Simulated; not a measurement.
# How many bands does the GW gap of CF (chair monolayer) need?

How do accuracy and time trade against each other in G0W0 on CF (chair monolayer)?

Main program and level: unnamed code; G0W0 on PBEsol, plane waves, PAW; PAW set soft_1.

## 1. The structure

The cell holds 4 atoms: 2 C and 2 F. Cell: a = 2.578 Å, b = 2.578 Å, c = 29.600 Å, α = 90.0°, β = 90.0°, γ = 120.0°. Vacuum lies along c.

The structure was relaxed with PBEsol-D3(BJ). The runs that relaxed it are not among those shown. The Coulomb interaction is cut off across the vacuum.

## 2. 57 empty bands, screening to 28 eV

Now the one-shot GW correction: screening in the RPA, then the self-energy of the levels asked for. This step takes PAW set soft_1 files.

File input.yaml:

```yaml
crystal:
  lattice:
    - [2.5780484302, 0.0, 0.0]
    - [-1.2890242151, 2.2326554327, 0.0]
    - [0.0, 0.0, 29.6]
  atoms:
    - { symbol: C, position: [0.3333333333, 0.6666666667, 0.508334678] }
    - { symbol: C, position: [0.6666666667, 0.3333333333, 0.491665322] }
    - { symbol: F, position: [0.3333333333, 0.6666666667, 0.5543980896] }
    - { symbol: F, position: [0.6666666667, 0.3333333333, 0.4456019104] }
  periodic: [true, true, false]
kpoints:
  mp_grid: { grid: [6, 6, 1] }
hamiltonian:
  xc: pbesol
  pseudopotentials: { kind: paw, paw: { folder: soft_1 }, xc_functional: pbe }
scf:
  occupations: { method: fixed }
gw:
  n_empty_bands: 57
  ecut_chi: 28
  qp_bands: [v2, c2]
  qp_kpoints: band_edges
  screening: { model: contour_deformation }
```

Run with:

```bash
$ dft run input.yaml --threads 8 --pin off --max-ram 17510MiB --backend cpu --events-out ev --progress --plain --runs-dir out
```

Numbers of over 12 decimals in the logs are rounded to 6 here.

The program printed:

```text
Engine: dft, aarch64-unknown-linux-gnu
Pseudopotentials: kind: paw
Pseudopotential: C, paw, valence charge 4, recommended cutoff 420 eV (normal), soft_1/C.paw
Pseudopotential: F, paw, valence charge 7, recommended cutoff 420 eV (normal), soft_1/F.paw
Functional definition: PBEsol
  exchange = pbesol_x
  correlation = pbesol_c
Crystal: 4 atoms, lattice volume = 170.374 Å³
Basis set: ecut = 420 eV, 3393 PW (Γ)
Bands: 15, of which v1, the nominal top of the filled ones, is band 11 counted from 1 (10 counted from 0)
Symmetry: 12 space group operations
Space group: P-3m1 (ITA 164), of the structure as read, at distance tolerance 5.5e-5 Å
k-points: 7 of 36
Non-local potential: C, projectors of the file, l = 0: 2, l = 1: 2, l = 2: 1
Non-local potential: F, projectors of the file, l = 0: 2, l = 1: 2, l = 2: 1
PAW form: soft (Blöchl's): semilocal exchange-correlation on the pseudo side does not see the compensation charge
PAW frozen core: C, regenerated for the run's functional, and the local potential with it (the file was generated under x = pbe(κ = 0.804, μ = 0.219515), c = pbe(β = 0.066725))
PAW frozen core: F, regenerated for the run's functional, and the local potential with it (the file was generated under x = pbe(κ = 0.804, μ = 0.219515), c = pbe(β = 0.066725))
PAW one-centre angular grid: C, 110 points (default); XC on 64 Gauss nodes
PAW one-centre angular grid: F, 110 points (default); XC on 64 Gauss nodes
Initial density: superposition of atomic densities (neutral atoms: chi_scale 0, normalization atom)
Initial wavefunctions: pseudopotential atomic-orbital guess
Functional: x = pbesol(κ = 0.804, μ = 0.123457), c = pbesol(β = 0.046)
SCF iter   1: F=—  HF=-2093.007667 eV  |F-HF|=—  |Δ(HF+E_count)|=         —  Δρ=5.54e-2  dr2=2.27e0  ethr=3.10e-3  ⟨swp⟩=6.6  Hψ=670  notcnv=0  defer=11
preconditioner: auto → Resta (q_TF=auto, 1.940 Å⁻¹)  ε∞=1.5  [insulator: Δε(μ)=3.681 eV  Ē_g=18.908 eV  n_scr=18 (ndim 8)  ℏωp=13.3 eV  f_vac=0.794  ε∞_Penn≈1.5  vacuum switching on, ρ_ref=2.6e-2 e/Å³]
SCF iter   2: F=—  HF=-2092.382515 eV  |F-HF|=—  |Δ(HF+E_count)|=   6.25e-1  Δρ=2.56e-2  dr2=4.14e-1  ethr=3.10e-3  ⟨swp⟩=2.9  Hψ=281  notcnv=0  defer=12
SCF iter   3: F=—  HF=-2092.301406 eV  |F-HF|=—  |Δ(HF+E_count)|=   8.11e-2  Δρ=1.04e-2  dr2=1.24e-1  ethr=1.88e-3  ⟨swp⟩=3.1  Hψ=259  notcnv=0  defer=12
SCF iter   4: F=—  HF=-2092.273954 eV  |F-HF|=—  |Δ(HF+E_count)|=   2.75e-2  Δρ=1.46e-3  dr2=1.43e-3  ethr=5.64e-4  ⟨swp⟩=3.3  Hψ=262  notcnv=0  defer=14
SCF iter   5: F=—  HF=-2092.273921 eV  |F-HF|=—  |Δ(HF+E_count)|=   3.27e-5  Δρ=2.17e-4  dr2=2.62e-5  ethr=6.48e-6  ⟨swp⟩=4.0  Hψ=282  notcnv=0  defer=14
SCF iter   6: F=—  HF=-2092.273926 eV  |F-HF|=—  |Δ(HF+E_count)|=   5.04e-6  Δρ=4.63e-5  dr2=1.19e-6  ethr=1.19e-7  ⟨swp⟩=3.3  Hψ=231  notcnv=0  defer=14
SCF iter   7: F=-2092.273928 eV  HF=-2092.273928 eV  |F-HF|=9.09e-9  |Δ(HF+E_count)|=   1.64e-6  Δρ=7.27e-6  dr2=3.59e-8  ethr=4.55e-10  ⟨swp⟩=12.7  Hψ=628  notcnv=0
SCF 1 converged in 7 iterations: F = -2092.273928 eV  dr2 = 3.59e-8
  greatest PAW one-centre occupation: 0.933 electrons in one spin orbital (limit 2), on the F atom at site 3 (counted from 0), in its partial waves of l = 0
NSCF: frozen V_eff on 7 k-points
G₀W₀ screening: q 1/7
[... further progress lines ...]
SCF converged after 7 iterations
Free energy (F): -2092.273928 eV
Harris-Foulkes:  -2092.273928 eV  (|F-HF|=9.09e-9)
Internal energy: -2092.273928 eV  (E = F + TS)
E sigma→0 (E₀):  -2092.273928 eV
Fermi energy:    -7.569667 eV
--- Per-component energies (eV) ---
  E_band       = -382.884117
  E_kinetic    = 569.269227
  E_local      = -45734.957490  (includes V_loc(G=0)·N_el)
  E_nonlocal   = 220.910641
  E_hartree    = 22515.734359
  E_xc         = -243.898657
  E_vxc        = -309.771326  (∫ρ·V_xc dr)
  E_paw        = -587.476474  (= ΣΔE_a)
  E_vpaw       = -159.817689  (= ΣTr[D̂ρ^β])
  E_aug_tail   = 0.001386  (compensation charges beyond the density's cutoff)
  E_ewald      = 21168.015993
  E_core_change = 0.127086  (= ΣΔE_core)
  E_smearing   = -0.000000  (= −TS)
  E_closure    = -0.000000  (closes the sum)
  Σ components = -2092.273928   (vs F -2092.273928, Δ=0.00e0)
--- Band table (eV; the first three rows and the last of 7) ---
  k-point 0: bands = [... 7 lower, -10.7872, -10.7872, -7.5697, -7.5697, -4.4934, -0.2291, -0.1425, -0.1425]
  k-point 1: bands = [... 7 lower, -11.2604, -10.8976, -9.0518, -8.1242, -3.4054, 0.0045 (0.0045°), 0.5904, 0.7896]
  k-point 2: bands = [... 7 lower, -12.0334, -11.1514, -11.0395, -8.8111, -2.4883, 0.6999, 2.2750, 3.1771]
  k-point 6: bands = [... 7 lower, -12.8482, -11.3833, -11.3833, -10.7207, 1.4186, 1.4186, 3.2364, 5.1789]
  ° read free of the cell's end (the report's vacuum.weakly_bound_levels)
--- G₀W₀: contour deformation, 5 samples at zero and on the imaginary axis and 2 off it, 36 q-points, 57 empty bands' worth ---
  eigenvalues of the whole cell's RPA ε∞ on this k-mesh (on a slab, of 1 + 4πα/V) = 1.1148, 1.4385, 1.4385; static W/v taken at q = 0 is 0.779875
  bands read: the sum over 68 bands ends inside a degenerate multiplet in 2 slots, whose members it reads at an even weight; the widest, k=0: bands 68 to 69 (counted from 1) at 1/2 each
  gw.qp_kpoints: band_edges: 5 of 7 stored k-points solved, in 1 pass; an edge of the gap read off the rows below is read off those points alone
    valence top: of the k-points left out ik 4 came nearest to being solved in a further pass, in band 11 (counted from 1, as in the quasiparticle table): it holds the edge there only if its correction is more favourable than any solved in that band by at least 1.593 eV; those differ by 1.360 eV
    conduction bottom: of the k-points left out ik 4 came nearest to being solved in a further pass, in band 13 (counted from 1, as in the quasiparticle table): it holds the edge there only if its correction is more favourable than any solved in that band by at least 3.538 eV; those differ by 3.252 eV
  `?` marks the rows in doubt; gw_qp.tsv's column doubts and the gw_qp event give each row's grounds
    ik  band        ε_KS         Σx   Σc(E_QP)       V_xc       Z   E_QP_lin       E_QP  E_QP is
     0    10     -7.5697   -25.5941     3.0581   -21.0297  0.8507    -9.0974    -9.0759  root
     0    11     -7.5697   -25.5941     3.0581   -21.0297  0.8507    -9.0974    -9.0759  root
     0    12     -4.4934   -11.1579    -3.1748   -16.8642  0.8617    -1.8861    -1.9619  root
     0    13     -0.2291    -0.7097    -0.8448    -1.8529  0.9562     0.0696     0.0693  root
     1    10     -9.0518   -27.7811     3.7313   -21.8288  0.8405   -11.3406   -11.2727  root
     1    11     -8.1242   -26.8968     3.3752   -21.6564  0.8469   -10.0269    -9.9894  root
     1    12     -3.4054   -11.5020    -3.3022   -17.4605  0.8577    -0.6397    -0.7491  root ?
     1    13      0.0045    -8.6327    -3.2108   -14.4671  0.8646     2.7343     2.6281  root ?
     2    10    -11.0395   -29.2652     4.6188   -21.8363  0.8253   -14.0410   -13.8496  root ?
     2    11     -8.8111   -28.5354     3.8294   -22.4078  0.8418   -11.1828   -11.1094  root
     2    12     -2.4883   -10.3615    -3.4968   -16.5662  0.8555     0.3415     0.2196  root ?
     2    13      0.6999   -11.3576    -4.0058   -18.2131  0.8452     3.7342     3.5497  root ?
     3    10    -11.2824   -32.4984     5.0512   -23.9710  0.8187   -14.8388   -14.7586  root
     3    11     -9.0606   -29.0315     3.9872   -22.6108  0.8399   -11.5832   -11.4942  root
     3    12     -2.2239    -8.8807    -3.5770   -15.1090  0.8569     0.5379     0.4273  root ?
     3    13      1.3564   -12.6942    -4.1941   -20.2167  0.8363     4.7080     4.6847  root
     6    10    -11.3833   -30.5601     4.8991   -22.7144  0.8226   -14.5988   -14.3299  root ?
     6    11    -10.7207   -29.6019     4.6344   -22.1017  0.8269   -13.7973   -13.5865  root ?
     6    12      1.4186   -11.9070    -4.3746   -19.8320  0.8315     5.0259     4.9690  root
     6    13      1.4186   -11.9070    -4.3746   -19.8320  0.8315     5.0259     4.9690  root
```

It took 3.5 s on 8 threads of Arm Neoverse V1, shared host; peak memory 0.47 GiB.

Reading the cycles: dr2 is the Hartree energy of the density residual (eV), the measure of convergence; HF is the Harris–Foulkes estimate of the energy, which meets the free energy F at convergence.

Numbers from this step:

| Item | Value |
| --- | --- |
| bands summed | 68 |
| plane waves in the screening matrix | 25 |
| q-points in the mesh | 36 |
| G0W0 gap on the mesh | 7.114 eV |
| k of the valence top | 0, 0, 0 |
| k of the conduction bottom | 0, 0, 0 |
| starting gap on the mesh | 3.076 eV |
| Z at the valence top | 0.8507 |
| Z at the conduction bottom | 0.8617 |
| least direct G0W0 gap on the computed points | 7.114 eV |

The gap on the mesh goes from 3.08 eV to 7.11 eV, a correction of +4.04 eV. Between the two edge states, bare exchange in place of the xc potential would open the gap by 10.27 eV, and correlation takes back 6.23 eV.

## 3. 136 empty bands, screening to 50 eV

Bands and screening cutoff are moved together, since each hides the error of the other.

input.yaml: that of step 2 with these lines changed.

```diff
@@ -18,5 +18,6 @@
   occupations: { method: fixed }
+  convergence: { dr2_threshold: 1.0e-10 }
 gw:
-  n_empty_bands: 57
-  ecut_chi: 28
+  n_empty_bands: 136
+  ecut_chi: 50.0
   qp_bands: [v2, c2]
```

The program printed:

```text
[...]
Crystal: 4 atoms, lattice volume = 170.374 Å³
Basis set: ecut = 420 eV, 3393 PW (Γ)
Bands: 15, of which v1, the nominal top of the filled ones, is band 11 counted from 1 (10 counted from 0)
[... 1 set-up line as in the run before ...]
[...]
k-points: 7 of 36
[...]
SCF iter   1: F=—  HF=-2093.007667 eV  |F-HF|=—  |Δ(HF+E_count)|=         —  Δρ=5.54e-2  dr2=2.27e0  ethr=3.10e-3  ⟨swp⟩=6.6  Hψ=670  notcnv=0  defer=11
[...]
SCF iter   9: F=-2092.273928 eV  HF=-2092.273928 eV  |F-HF|=4.37e-11  |Δ(HF+E_count)|=  9.87e-11  Δρ=8.71e-8  dr2=5.66e-12  ethr=1.00e-12  ⟨swp⟩=12.0  Hψ=610  notcnv=0
SCF 1 converged in 9 iterations: F = -2092.273928 eV  dr2 = 5.66e-12
[...]
NSCF: frozen V_eff on 7 k-points
G₀W₀ screening: q 1/7
[... further progress lines ...]
SCF converged after 9 iterations
Free energy (F): -2092.273928 eV
[...]
Internal energy: -2092.273928 eV  (E = F + TS)
E sigma→0 (E₀):  -2092.273928 eV
Fermi energy:    -7.570039 eV
[...]
--- Band table (eV; the first three rows and the last of 7) ---
  k-point 0: bands = [... 7 lower, -10.7874, -10.7874, -7.5700, -7.5700, -4.4937, -0.2291, -0.1429, -0.1429]
  k-point 1: bands = [... 7 lower, -11.2606, -10.8978, -9.0521, -8.1245, -3.4057, 0.0041 (0.0041°), 0.5904, 0.7896]
  k-point 2: bands = [... 7 lower, -12.0337, -11.1516, -11.0397, -8.8115, -2.4886, 0.6996, 2.2748, 3.1771]
  k-point 6: bands = [... 7 lower, -12.8484, -11.3836, -11.3836, -10.7210, 1.4183, 1.4183, 3.2361, 5.1785]
  ° read free of the cell's end (the report's vacuum.weakly_bound_levels)
[...]
0    10     -7.5700   -25.5945     3.2031   -21.0299  0.8362    -8.9486    -8.9315  root
     0    11     -7.5700   -25.5945     3.2031   -21.0299  0.8362    -8.9486    -8.9315  root
     0    12     -4.4937   -11.1580    -3.4065   -16.8644  0.8544    -2.1351    -2.1938  root
     0    13     -0.2291    -0.7098    -0.8585    -1.8530  0.9572     0.0558     0.0556  root
     1    10     -9.0521   -27.7814     4.0439   -21.8290  0.8253   -11.0055   -10.9606  root
     1    11     -8.1245   -26.8972     3.6184   -21.6566  0.8318    -9.7739    -9.7466  root
     1    12     -3.4057   -11.5020    -3.5357   -17.4606  0.8496    -0.9065    -0.9828  root
     1    13      0.0041    -8.6338    -3.5465   -14.4688  0.8560     2.3586     2.2927  root
     2    10    -11.0397   -29.2654     5.0012   -21.8364  0.8096   -13.5720   -13.4676  root ?
     2    11     -8.8115   -28.5357     4.1826   -22.4080  0.8258   -10.8028   -10.7567  root
     2    12     -2.4886   -10.3615    -3.7904   -16.5662  0.8469     0.0031    -0.0743  root
     2    13      0.6996   -11.3578    -4.2793   -18.2134  0.8363     3.3862     3.2760  root ?
     3    10    -11.2826   -32.4985     5.8320   -23.9710  0.8018   -14.1384   -13.9781  root ?
     3    11     -9.0609   -29.0318     4.3718   -22.6109  0.8238   -11.1640   -11.1100  root
     3    12     -2.2243    -8.8808    -3.9260   -15.1090  0.8490     0.1441     0.0780  root
     3    13      1.3560   -12.6943    -4.7120   -20.2168  0.8261     4.3435     4.1666  root ?
     6    10    -11.3836   -30.5602     5.3082   -22.7144  0.8065   -14.0437   -13.9211  root ?
     6    11    -10.7210   -29.6020     5.0338   -22.1018  0.8119   -13.2979   -13.1874  root ?
     6    12      1.4183   -11.9070    -4.9964   -19.8321  0.8197     4.5971     4.3469  root ?
     6    13      1.4183   -11.9070    -4.9964   -19.8321  0.8197     4.5971     4.3469  root ?
```

Elapsed: 5.5 s, on 8 threads; peak memory 0.8 GiB; 37 s of CPU time.

This step gave:

* bands summed: 147
* plane waves in the screening matrix: 161
* q-points in the mesh: 36
* G0W0 gap on the mesh: 6.738 eV
* k of the valence top: 0, 0, 0
* k of the conduction bottom: 0, 0, 0
* starting gap on the mesh: 3.076 eV
* Z at the valence top: 0.8362
* Z at the conduction bottom: 0.8544
* least direct G0W0 gap on the computed points: 6.738 eV

Against the run with 6×6×1 mesh, 57 empty bands, screening to 28 eV, PAW set soft_1 files, the gap moves by −0.38 eV.

## 4. Convergence and cost

Times are wall times on 8 threads of Arm Neoverse V1, shared host, good to a factor of about two.

```tsv
mesh	files	frequency	bands summed	cutoff (eV)	start (eV)	G0W0 (eV)	time	host memory (GiB)
6×6×1	PAW set soft_1	contour deformation	68	28	3.076	7.114	3.5 s	0.47
6×6×1	PAW set soft_1	contour deformation	147	50	3.076	6.738	5.5 s	0.80
```

The parts of the quasiparticle energy at the two band edges (eV; QP = start + Σx + Σc − Vxc):

```tsv
run	edge	start	Σx	Σc	Vxc	Z	QP
68 bands	valence top	-7.57	-25.59	3.06	-21.03	0.85	-9.08
68 bands	conduction bottom	-4.49	-11.16	-3.17	-16.86	0.86	-1.96
147 bands	valence top	-7.57	-25.59	3.20	-21.03	0.84	-8.93
147 bands	conduction bottom	-4.49	-11.16	-3.41	-16.86	0.85	-2.19
```

## 5. What came out

```yaml
68_bands_28_ev: 7.114 eV
147_bands_50_ev: 6.738 eV
estimated_limit_in_bands_and_cutoff: 6.41 eV
mesh_and_start: 6×6×1, PBEsol
```

A line in one over the bands through the two rungs gives 6.41 eV, −0.32 eV from the top rung; with two points alone it is an unchecked estimate. The rungs stand 0.70 eV (68 bands) and 0.32 eV (147 bands) from it. From 68 to 147 bands the gap moves by −0.38 eV. Σc changes by +0.15 eV at the valence top and −0.23 eV at the conduction bottom, so both edges matter. The mesh in the plane is coarse for a sheet; gap and any exciton binding can still move on denser ones.

[Paths, hosts, dates, memory and timing lines, banners, echoed tables and standing remarks are left out of the program output.]

[Logs are printed without paths, hosts, clocks, repeated set-up lines and the standing remarks that a program may print on its own settings, such as how far it seeks lower states.]

[Runs of the session that timed out or met a known fault of the program may be left out.]

[Cells called generated may have been cut or substituted from an entry of the Crystallography Open Database or the Materials Project.]

[Hosts, paths, dates, database ids (printed as entryN), source tags and the programs' standing remarks are cut or masked in the printed files.]
